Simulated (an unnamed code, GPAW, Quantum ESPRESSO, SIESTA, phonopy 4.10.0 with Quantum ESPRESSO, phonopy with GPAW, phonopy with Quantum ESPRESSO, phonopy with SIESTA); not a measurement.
**KTaS3 (Pm-3m): frozen phonons in the unit cell**

Wanted: relaxed cell and Γ modes of KTaS3 (Pm-3m), from more than one program.

Calculated with Quantum ESPRESSO 7.5; DFT LDA, scalar-relativistic, plane waves, JTH PAW pseudopotentials (first level).

The structure was built from a prototype and need not be the compound's stable phase.

## Step 1: The structure

The structure is cubic, space group Pm-3m (No. 221). The conventional cell has a = 4.861 Å, b = 4.861 Å, c = 4.861 Å, α = 90.00°, β = 90.00°, γ = 90.00°. Nearest to K lie 12 S at 3.44 Å. Ta has 6 S at 2.43 Å nearest. S has 2 Ta at 2.43 Å and 4 K at 3.44 Å nearest. Farther neighbours and most contacts between anions are not listed.

## Step 2: A probe with smearing

A cheap run with smearing and empty bands tells whether the crystal has a gap, which sets the smearing width and the k meshes later on.

This step: DFT LDA, scalar-relativistic, plane waves, PAW; PAW set soft_1 (unnamed code).

Contents of input.yaml:

```yaml
crystal:
  lattice:
    - [4.8608, 0.0, 0.0]
    - [0.0, 4.8608, 0.0]
    - [0.0, 0.0, 4.8608]
  atoms:
    - { symbol: K, position: [0.0, 0.0, 0.0] }
    - { symbol: Ta, position: [0.5, 0.5, 0.5] }
    - { symbol: S, position: [0.5, 0.5, 0.0] }
    - { symbol: S, position: [0.5, 0.0, 0.5] }
    - { symbol: S, position: [0.0, 0.5, 0.5] }
kpoints:
  mp_grid: { grid: [4, 4, 4] }
hamiltonian:
  xc: lda
  pseudopotentials: { kind: paw, paw: { folder: soft_1 }, xc_functional: pbe }
scf:
  occupations: { method: gaussian, width: 0.1 }
output:
  forces: true
  stress: true
  eigenvalues: true
```

Command:

```
$ dft run input.yaml --threads 2 --pin off --max-ram 5120MiB --backend cpu --events-out ev --progress --plain --runs-dir out
```

Numbers of over 12 decimals in the logs are rounded to 6 here.

What it wrote:

```text
Engine: dft, aarch64-unknown-linux-gnu
Pseudopotentials: kind: paw
Pseudopotential: K, paw, valence charge 9, recommended cutoff 420 eV (normal), soft_1/K.paw
Pseudopotential: Ta, paw, valence charge 13, recommended cutoff 420 eV (normal), soft_1/Ta.paw
Pseudopotential: S, paw, valence charge 6, recommended cutoff 420 eV (normal), soft_1/S.paw
Functional definition: SPW92
  exchange = slater_x
  correlation = pw_c
Crystal: 5 atoms, lattice volume = 114.848 Å³
Basis set: ecut = 420 eV, 2205 PW (Γ)
Bands: 25, of which v1, the nominal top of the filled ones, is band 20 counted from 1 (19 counted from 0)
Symmetry: 48 space group operations
Space group: Pm-3m (ITA 221), of the structure as read, at distance tolerance 4.9e-5 Å
k-points: 10 of 64
Non-local potential: K, projectors of the file, l = 0: 3, l = 1: 2, l = 2: 2
Non-local potential: Ta, projectors of the file, l = 0: 3, l = 1: 2, l = 2: 2, l = 3: 1
[...]
--- Forces (eV/Å), atoms counted from 1 ---
  atom   1  K     -0.00000000    -0.00000000    -0.00000000
  atom   2  Ta     0.00000000     0.00000000     0.00000000
  atom   3  S      0.00000000    -0.00000000     0.00000000
  atom   4  S      0.00000000     0.00000000     0.00000000
  atom   5  S      0.00000000     0.00000000    -0.00000000
  max |Σ_I F_I| component: 5.18e-29 eV/Å
--- Stress (GPa, compression-positive) ---
       -5.430460       0.000000       0.000000
        0.000000      -5.430460       0.000000
        0.000000       0.000000      -5.430460
  P = ⅓ Tr σ = -5.4305 GPa (-54.305 kbar)
--- Band table (eV; the first three rows and the last of 10) ---
  k-point 0: bands = [... 16 lower, 5.4143, 6.0587, 6.0587, 6.0587, 6.1661, 6.1661, 6.1661, 8.6011, ... 1 higher]
  k-point 1: bands = [... 16 lower, 4.7715, 5.1255, 5.8126, 5.8126, 6.2031, 7.8384, 7.8384, 8.6398, ... 1 higher]
  k-point 2: bands = [... 16 lower, 4.1362, 4.8768, 5.7749, 5.7749, 6.2410, 8.6661, 8.9960, 8.9960, ... 1 higher]
  k-point 9: bands = [... 16 lower, 2.3353, 6.7288, 6.7288, 6.7288, 9.5514, 9.5514, 9.5514, 10.7046, ... 1 higher]
[key lines of the parts left out:]
SCF converged after 7 iterations
Free energy (F): -13793.420802 eV
Fermi energy:    6.457465 eV
```

Run time: 1.5 s. Hardware: 2 threads of Arm Neoverse V2, shared host; peak memory 0.33 GiB.

Numbers from this step:

- pressure: -5.430 GPa
- volume per atom: 22.97 Å³
- gap on the k-mesh: 0 eV

No gap opens on this mesh, so smearing is kept; the start stands at -5.4 GPa.

## Step 3: Relaxing the cell, Quantum ESPRESSO LDA

A level has its own equilibrium cell, which is sought here; levels that aren't relaxed below take the first one's cell. Plane waves with JTH PAW potentials: the basis doesn't move with the atoms and converges with the cutoff.

This step: DFT LDA, scalar-relativistic, plane waves, JTH PAW pseudopotentials (Quantum ESPRESSO 7.5).

Contents of relax.py:

```python
import os
import numpy as np
from ase.io import read, write
from ase.calculators.espresso import Espresso, EspressoProfile
from ase.constraints import FixSymmetry
from ase.optimize import BFGS
from ase.filters import FrechetCellFilter

def calculator(label):
    return Espresso(profile=EspressoProfile(command='mpirun -n 2 pw.x -nk 2', pseudo_dir=os.path.abspath('pseudo')), directory=label,
                    pseudopotentials={'K': 'K.upf', 'Ta': 'Ta.upf', 'S': 'S.upf'}, kpts=(8, 8, 8),
                    input_data=dict(ecutwfc=54.0, ecutrho=270.0, occupations='smearing', smearing='fd', degauss=0.00735, conv_thr=1e-10,
                                    mixing_beta=0.7, electron_maxstep=200, tprnfor=True, tstress=True))

atoms = read('POSCAR')
atoms.set_constraint(FixSymmetry(atoms, symprec=1e-3))
atoms.calc = calculator('relax')
opt = BFGS(FrechetCellFilter(atoms), trajectory='relax.traj')
if not opt.run(fmax=0.002, steps=80):
    raise RuntimeError('relaxation not converged')
print('cell', atoms.cell.cellpar().round(4), 'volume per atom', round(atoms.get_volume() / len(atoms), 4))
```

Contents of POSCAR:

```
K  Ta S 
 1.0000000000000000
     4.8608000000000002    0.0000000000000000    0.0000000000000000
     0.0000000000000000    4.8608000000000002    0.0000000000000000
     0.0000000000000000    0.0000000000000000    4.8608000000000002
 K   Ta  S  
   1   1   3
Direct
  0.0000000000000000  0.0000000000000000  0.0000000000000000
  0.5000000000000000  0.5000000000000000  0.5000000000000000
  0.5000000000000000  0.5000000000000000  0.0000000000000000
  0.5000000000000000  0.0000000000000000  0.5000000000000000
  0.0000000000000000  0.5000000000000000  0.5000000000000000
```

Command:

```
$ python relax.py
```

What it wrote:

```text
[clock times left out]
Step          Energy          fmax
BFGS:    0   -13748.210579        0.703384
BFGS:    1   -13748.230697        0.635470
BFGS:    2   -13748.314675        0.050939
BFGS:    3   -13748.315225        0.003561
BFGS:    4   -13748.315221        0.000179
cell [ 4.7669  4.7669  4.7669 90.     90.     90.    ] volume per atom 21.6638
```

Relaxation path:

| step | energy less that of the first step (eV) | volume (Å³) |
| --- | --- | --- |
| 1 | 0.0000 | 114.85 |
| 2 | -0.0201 | 114.16 |
| 3 | -0.1041 | 107.90 |
| 4 | -0.1046 | 108.35 |
| 5 | -0.1046 | 108.32 |

| conventional cell, symmetrised | before | after | change |
| --- | --- | --- | --- |
| a (Å) | 4.861 | 4.767 | -1.9 % |
| b (Å) | 4.861 | 4.767 | -1.9 % |
| c (Å) | 4.861 | 4.767 | -1.9 % |
| volume (Å³/atom) | 22.97 | 21.66 | -5.7 % |

The relaxed structure:

```
K Ta S
1.0
     4.76689    0.00000    0.00000
     0.00000    4.76689    0.00000
     0.00000    0.00000    4.76689
K Ta S
1 1 3
Cartesian
  0.0000 0.0000 0.0000
  2.3834 2.3834 2.3834
  2.3834 2.3834 0.0000
  2.3834 0.0000 2.3834
  0.0000 2.3834 2.3834
```

Numbers from this step:

- volume per atom: 21.66 Å³

The cutoff is raised for this step, since the stress converges more slowly than the forces and a low one would shrink the cell.

## Step 4: Forces on displaced atoms, Quantum ESPRESSO LDA (own cell)

At the zone centre all cells move alike, so single atoms of the unit cell are moved, by 0.01 Å along the few directions that symmetry leaves unlike.

Contents of forces.py:

```python
import os
import numpy as np
from ase.io import read, write
from ase.calculators.espresso import Espresso, EspressoProfile
from glob import glob

def calculator(label):
    return Espresso(profile=EspressoProfile(command='mpirun -n 2 pw.x -nk 2', pseudo_dir=os.path.abspath('pseudo')), directory=label,
                    pseudopotentials={'K': 'K.upf', 'Ta': 'Ta.upf', 'S': 'S.upf'}, kpts=(8, 8, 8),
                    input_data=dict(ecutwfc=40.0, ecutrho=200.0, occupations='smearing', smearing='fd', degauss=0.00735, conv_thr=1e-10,
                                    mixing_beta=0.7, electron_maxstep=200, tprnfor=True, tstress=False))

forces = []
for name in sorted(glob('POSCAR-*')):
    atoms = read(name, format='vasp')
    atoms.calc = calculator(name.replace('POSCAR', 'disp'))
    forces.append(atoms.get_forces())
    print(name, 'energy', round(atoms.get_potential_energy(), 6), 'eV  largest force', round(float(abs(forces[-1]).max()), 5), 'eV/A', flush=True)
np.save('forces.npy', np.array(forces))
```

Contents of POSCAR:

```
K  Ta S 
 1.0000000000000000
     4.7668851000000005    0.0000000000000000    0.0000000000000000
     0.0000000000000000    4.7668851000000005    0.0000000000000000
     0.0000000000000000    0.0000000000000000    4.7668851000000005
 K   Ta  S  
   1   1   3
Direct
  0.0000000000000000  0.0000000000000000  0.0000000000000000
  0.4999999999999999  0.4999999999999999  0.4999999999999999
  0.4999999999999999  0.4999999999999999  0.0000000000000000
  0.4999999999999999  0.0000000000000000  0.4999999999999999
  0.0000000000000000  0.4999999999999999  0.4999999999999999
```

Contents of displace.py:

```python
import phonopy
from phonopy.interface.calculator import read_crystal_structure, write_supercells_with_displacements

cell, info = read_crystal_structure('POSCAR', interface_mode='vasp')
ph = phonopy.Phonopy(cell, supercell_matrix=[1, 1, 1], primitive_matrix='P')
ph.generate_displacements(distance=0.01)
write_supercells_with_displacements('vasp', ph.supercell, ph.supercells_with_displacements)
ph.save('phonopy_disp.yaml')
print(len(ph.supercells_with_displacements), 'displaced supercells of', len(ph.supercell), 'atoms')
```

Command:

```
$ python displace.py
$ python forces.py
```

What it wrote:

```text
POSCAR-001 energy -13748.290369 eV  largest force 0.01087 eV/A
POSCAR-002 energy -13748.290229 eV  largest force 0.05633 eV/A
POSCAR-003 energy -13748.290042 eV  largest force 0.0906 eV/A
```

The largest force components lie between 0.011 and 0.091 eV/Å. The forces are taken at 40 Ry, well under the cutoff of the relaxation, so they carry a larger basis error.

## Step 5: From forces to phonons, Quantum ESPRESSO LDA (own cell)

Forces over shifts give the constants, symmetry fills in the rest, and the drift of the forces is removed so that the acoustic modes vanish at Γ.

Contents of phonons.py:

```python
import numpy as np
import phonopy

ph = phonopy.load('phonopy_disp.yaml', produce_fc=False, is_nac=False)
f = np.load('forces.npy')
ph.forces = f - f.mean(axis=1, keepdims=True)
ph.produce_force_constants()
ph.symmetrize_force_constants()
ph.run_qpoints([[0, 0, 0]])
print('THz', np.round(ph.qpoints.frequencies[0], 3))
ph.set_irreps([0, 0, 0], degeneracy_tolerance=0.05)
ph.show_irreps()
```

Command:

```
$ python phonons.py
```

What it wrote:

```text
THz [-0.     0.     0.     2.123  2.123  2.123  3.409  3.409  3.409  3.727
  3.727  3.727 10.795 10.795 10.795]

-------------------------------
  Irreducible representations
-------------------------------
q-point: [0. 0. 0.]
Point group: m-3m
Point group at q-point: m-3m

Original rotation matrices:

     1         2         3         4         5         6
 --------  --------  --------  --------  --------  --------
  1  0  0  -1  0  0   0 -1  0   0  1  0  -1  0  0   1  0  0
  0  1  0   0 -1  0   1  0  0  -1  0  0   0 -1  0   0  1  0
  0  0  1   0  0 -1   0  0  1   0  0 -1   0  0  1   0  0 -1

     7         8         9        10        11        12
 --------  --------  --------  --------  --------  --------
  0  1  0   0 -1  0   1  0  0  -1  0  0   0 -1  0   0  1  0
 -1  0  0   1  0  0   0 -1  0   0  1  0  -1  0  0   1  0  0
  0  0  1   0  0 -1   0  0 -1   0  0  1   0  0 -1   0  0  1

    13        14        15        16        17        18
 --------  --------  --------  --------  --------  --------
 -1  0  0   1  0  0   0  1  0   0 -1  0   0  0  1   0  0 -1
  0  1  0   0 -1  0   1  0  0  -1  0  0   1  0  0  -1  0  0
  0  0 -1   0  0  1   0  0 -1   0  0  1   0  1  0   0 -1  0

    19        20        21        22        23        24
 --------  --------  --------  --------  --------  --------
  0  0  1   0  0 -1   0  0  1   0  0 -1   0  0  1   0  0 -1
  0 -1  0   0  1  0  -1  0  0   1  0  0   0  1  0   0 -1  0
  1  0  0  -1  0  0   0 -1  0   0  1  0  -1  0  0   1  0  0

    25        26        27        28        29        30
 --------  --------  --------  --------  --------  --------
  0  0 -1   0  0  1   0  0 -1   0  0  1   0  0 -1   0  0  1
  1  0  0  -1  0  0   0 -1  0   0  1  0  -1  0  0   1  0  0
  0 -1  0   0  1  0  -1  0  0   1  0  0   0  1  0   0 -1  0

    31        32        33        34        35        36
 --------  --------  --------  --------  --------  --------
  0  0 -1   0  0  1   0  1  0   0 -1  0   1  0  0  -1  0  0
[...]
37        38        39        40        41        42
 --------  --------  --------  --------  --------  --------
[...]
43        44        45        46        47        48
 --------  --------  --------  --------  --------  --------
[...]
Transformation matrix:

 1.000  0.000  0.000
 0.000  1.000  0.000
 0.000  0.000  1.000

Rotation matrices after transformation matrix:

     E         i        C4        S4       C4^2       sgh
 --------  --------  --------  --------  --------  --------
[...]
C4        S4       C4^2       sgh       C2        sgd
 --------  --------  --------  --------  --------  --------
[...]
C4^2       sgh       C2        sgd       C3        S6
 --------  --------  --------  --------  --------  --------
[...]
C2        sgd       C3        S6        C4        S4
 --------  --------  --------  --------  --------  --------
[...]
C3        S6        C2        sgd       C3        S6
 --------  --------  --------  --------  --------  --------
[...]
C4        S4        C3        S6        C4        S4
 --------  --------  --------  --------  --------  --------
[...]
0  1  0   0 -1  0   0  0  1   0  0 -1   0  0  1   0  0 -1
  1  0  0  -1  0  0   1  0  0  -1  0  0   0 -1  0   0  1  0

    C3        S6        C2        sgd       C3        S6
 --------  --------  --------  --------  --------  --------
  0 -1  0   0  1  0  -1  0  0   1  0  0   0 -1  0   0  1  0
  0  0  1   0  0 -1   0  0  1   0  0 -1   0  0 -1   0  0  1
 -1  0  0   1  0  0   0  1  0   0 -1  0   1  0  0  -1  0  0

    C2        sgd       C3        S6        C4        S4
 --------  --------  --------  --------  --------  --------
 -1  0  0   1  0  0   0  1  0   0 -1  0   1  0  0  -1  0  0
  0  0 -1   0  0  1   0  0 -1   0  0  1   0  0 -1   0  0  1
  0 -1  0   0  1  0  -1  0  0   1  0  0   0  1  0   0 -1  0

Character table:

  1 (  -0.000): T1u
    ( 3,   0.0) ( 3, 180.0) ( 1,   0.0) ( 1, 180.0) ( 1, 180.0) ( 1,   0.0)
    ( 1,   0.0) ( 1, 180.0) ( 1, 180.0) ( 1,   0.0) ( 1, 180.0) ( 1,   0.0)
    ( 1, 180.0) ( 1,   0.0) ( 1, 180.0) ( 1,   0.0) ( 0,   0.0) ( 0,   0.0)
    ( 1, 180.0) ( 1,   0.0) ( 0,   0.0) ( 0,   0.0) ( 1,   0.0) ( 1, 180.0)
    ( 0,   0.0) ( 0,   0.0) ( 1, 180.0) ( 1,   0.0) ( 0,   0.0) ( 0,   0.0)
    ( 1,   0.0) ( 1, 180.0) ( 0,   0.0) ( 0,   0.0) ( 1,   0.0) ( 1, 180.0)
    ( 0,   0.0) ( 0,   0.0) ( 1, 180.0) ( 1,   0.0) ( 0,   0.0) ( 0,   0.0)
    ( 1, 180.0) ( 1,   0.0) ( 0,   0.0) ( 0,   0.0) ( 1,   0.0) ( 1, 180.0)

  4 (   2.123): T1u
    ( 3,   0.0) ( 3, 180.0) ( 1,   0.0) ( 1, 180.0) ( 1, 180.0) ( 1,   0.0)
    ( 1,   0.0) ( 1, 180.0) ( 1, 180.0) ( 1,   0.0) ( 1, 180.0) ( 1,   0.0)
    ( 1, 180.0) ( 1,   0.0) ( 1, 180.0) ( 1,   0.0) ( 0,   0.0) ( 0,   0.0)
    ( 1, 180.0) ( 1,   0.0) ( 0,   0.0) ( 0,   0.0) ( 1,   0.0) ( 1, 180.0)
    ( 0,   0.0) ( 0,   0.0) ( 1, 180.0) ( 1,   0.0) ( 0,   0.0) ( 0,   0.0)
    ( 1,   0.0) ( 1, 180.0) ( 0,   0.0) ( 0,   0.0) ( 1,   0.0) ( 1, 180.0)
    ( 0,   0.0) ( 0,   0.0) ( 1, 180.0) ( 1,   0.0) ( 0,   0.0) ( 0,   0.0)
    ( 1, 180.0) ( 1,   0.0) ( 0,   0.0) ( 0,   0.0) ( 1,   0.0) ( 1, 180.0)

  7 (   3.409): T1u
[...]
10 (   3.727): T2u
[...]
13 (  10.795): T1u
    ( 3,   0.0) ( 3, 180.0) ( 1,   0.0) ( 1, 180.0) ( 1, 180.0) ( 1,   0.0)
    ( 1,   0.0) ( 1, 180.0) ( 1, 180.0) ( 1,   0.0) ( 1, 180.0) ( 1,   0.0)
    ( 1, 180.0) ( 1,   0.0) ( 1, 180.0) ( 1,   0.0) ( 0,   0.0) ( 0,   0.0)
    ( 1, 180.0) ( 1,   0.0) ( 0,   0.0) ( 0,   0.0) ( 1,   0.0) ( 1, 180.0)
    ( 0,   0.0) ( 0,   0.0) ( 1, 180.0) ( 1,   0.0) ( 0,   0.0) ( 0,   0.0)
    ( 1,   0.0) ( 1, 180.0) ( 0,   0.0) ( 0,   0.0) ( 1,   0.0) ( 1, 180.0)
    ( 0,   0.0) ( 0,   0.0) ( 1, 180.0) ( 1,   0.0) ( 0,   0.0) ( 0,   0.0)
    ( 1, 180.0) ( 1,   0.0) ( 0,   0.0) ( 0,   0.0) ( 1,   0.0) ( 1, 180.0)
```

Worked out from the results:

```
highest optical zone-centre mode (no LO-TO term) : 360.1 cm⁻¹
lowest optical zone-centre mode                  : 70.83 cm⁻¹
```

No LO-TO term; unit eigenvectors of the mass-weighted matrix. The modes at Γ (shares of kinetic energy by element, %):

| mode | frequency (cm⁻¹) | symmetry | K % | Ta % | S % |
| --- | --- | --- | --- | --- | --- |
| 1 | 0.0 | T1u | 12 | 57 | 30 |
| 2 | 0.0 | T1u | 12 | 57 | 30 |
| 3 | 0.0 | T1u | 12 | 57 | 30 |
| 4 | 70.8 | T1u | 48 | 35 | 17 |
| 5 | 70.8 | T1u | 48 | 35 | 17 |
| 6 | 70.8 | T1u | 48 | 35 | 17 |
| 7 | 113.7 | T1u | 40 | 5 | 55 |
| 8 | 113.7 | T1u | 40 | 5 | 55 |
| 9 | 113.7 | T1u | 40 | 5 | 55 |
| 10 | 124.3 | T2u | 0 | 0 | 100 |
| 11 | 124.3 | T2u | 0 | 0 | 100 |
| 12 | 124.3 | T2u | 0 | 0 | 100 |
| 13 | 360.1 | T1u | 0 | 3 | 97 |
| 14 | 360.1 | T1u | 0 | 3 | 97 |
| 15 | 360.1 | T1u | 0 | 3 | 97 |

Displacements in mode 4 (70.8 cm⁻¹), the largest set to 1:
```
K1   0.00  0.90  1.00
Ta2  0.00 -0.36 -0.40
S3   0.00  0.42  0.10
S4   0.00  0.09  0.47
S5   0.00  0.42  0.47
```

Displacements in mode 8 (113.7 cm⁻¹), the largest set to 1:
```
K1   0.00  0.63  1.00
Ta2  0.00  0.11  0.17
S3   0.00 -0.54 -0.44
S4   0.00 -0.28 -0.86
S5   0.00 -0.54 -0.86
```

The lowest optical mode at Γ lies at 71 cm⁻¹.

## Step 6: The level's own cell, GPAW LDA

A level has its own equilibrium cell, which is sought here; levels that aren't relaxed below take the first one's cell. Plane waves don't move with the atoms and converge with the cutoff; the PAW setups add fixed atomic parts.

This step: DFT LDA, scalar-relativistic, plane waves, GPAW PAW setups (GPAW 26.7.0).

Contents of relax.py:

```python
import os
import numpy as np
from ase.io import read, write
from gpaw import GPAW, PW, FermiDirac
from ase.constraints import FixSymmetry
from ase.optimize import BFGS
from ase.filters import FrechetCellFilter

def calculator(label):
    return GPAW(mode=PW(650), xc='LDA', kpts={'size': (8, 8, 8), 'gamma': True}, occupations=FermiDirac(0.1),
                convergence={'forces': 1e-4, 'density': 1e-7}, maxiter=200, txt=label + '.txt')

atoms = read('POSCAR')
atoms.set_constraint(FixSymmetry(atoms, symprec=1e-3))
atoms.calc = calculator('relax')
opt = BFGS(FrechetCellFilter(atoms), trajectory='relax.traj')
if not opt.run(fmax=0.002, steps=80):
    raise RuntimeError('relaxation not converged')
print('cell', atoms.cell.cellpar().round(4), 'volume per atom', round(atoms.get_volume() / len(atoms), 4))
```

POSCAR is that of step 4.

Command:

```
$ mpirun -n 2 gpaw python relax.py
```

What it wrote:

```text
[clock times left out]
Step          Energy          fmax
BFGS:    0      -31.642494        0.012962
BFGS:    1      -31.642501        0.011535
BFGS:    2      -31.642482        0.000004
cell [ 4.7653  4.7653  4.7653 90.     90.     90.    ] volume per atom 21.6419
cell [ 4.7653  4.7653  4.7653 90.     90.     90.    ] volume per atom 21.6419
```

Little changed from the start: no atom moved by 0.005 Å and no cell edge by 0.1 %.

Numbers from this step:

```yaml
volume_per_atom: 21.64 Å³
```

Its volume is 0.1 % below that of the first level. The cutoff is raised for this step, since the stress converges more slowly than the forces and a low one would shrink the cell.

(Part 1 of 2 ends here.)

[Host names and launcher messages were left out of these logs when they were recorded.]

[Logs are printed without paths, hosts, clocks, repeated set-up lines and the standing remarks that a program may print on its own settings, such as how far it seeks lower states.]

[Hosts, paths, dates, database ids (printed as entryN), source tags and the programs' standing remarks are cut or masked in the printed files.]
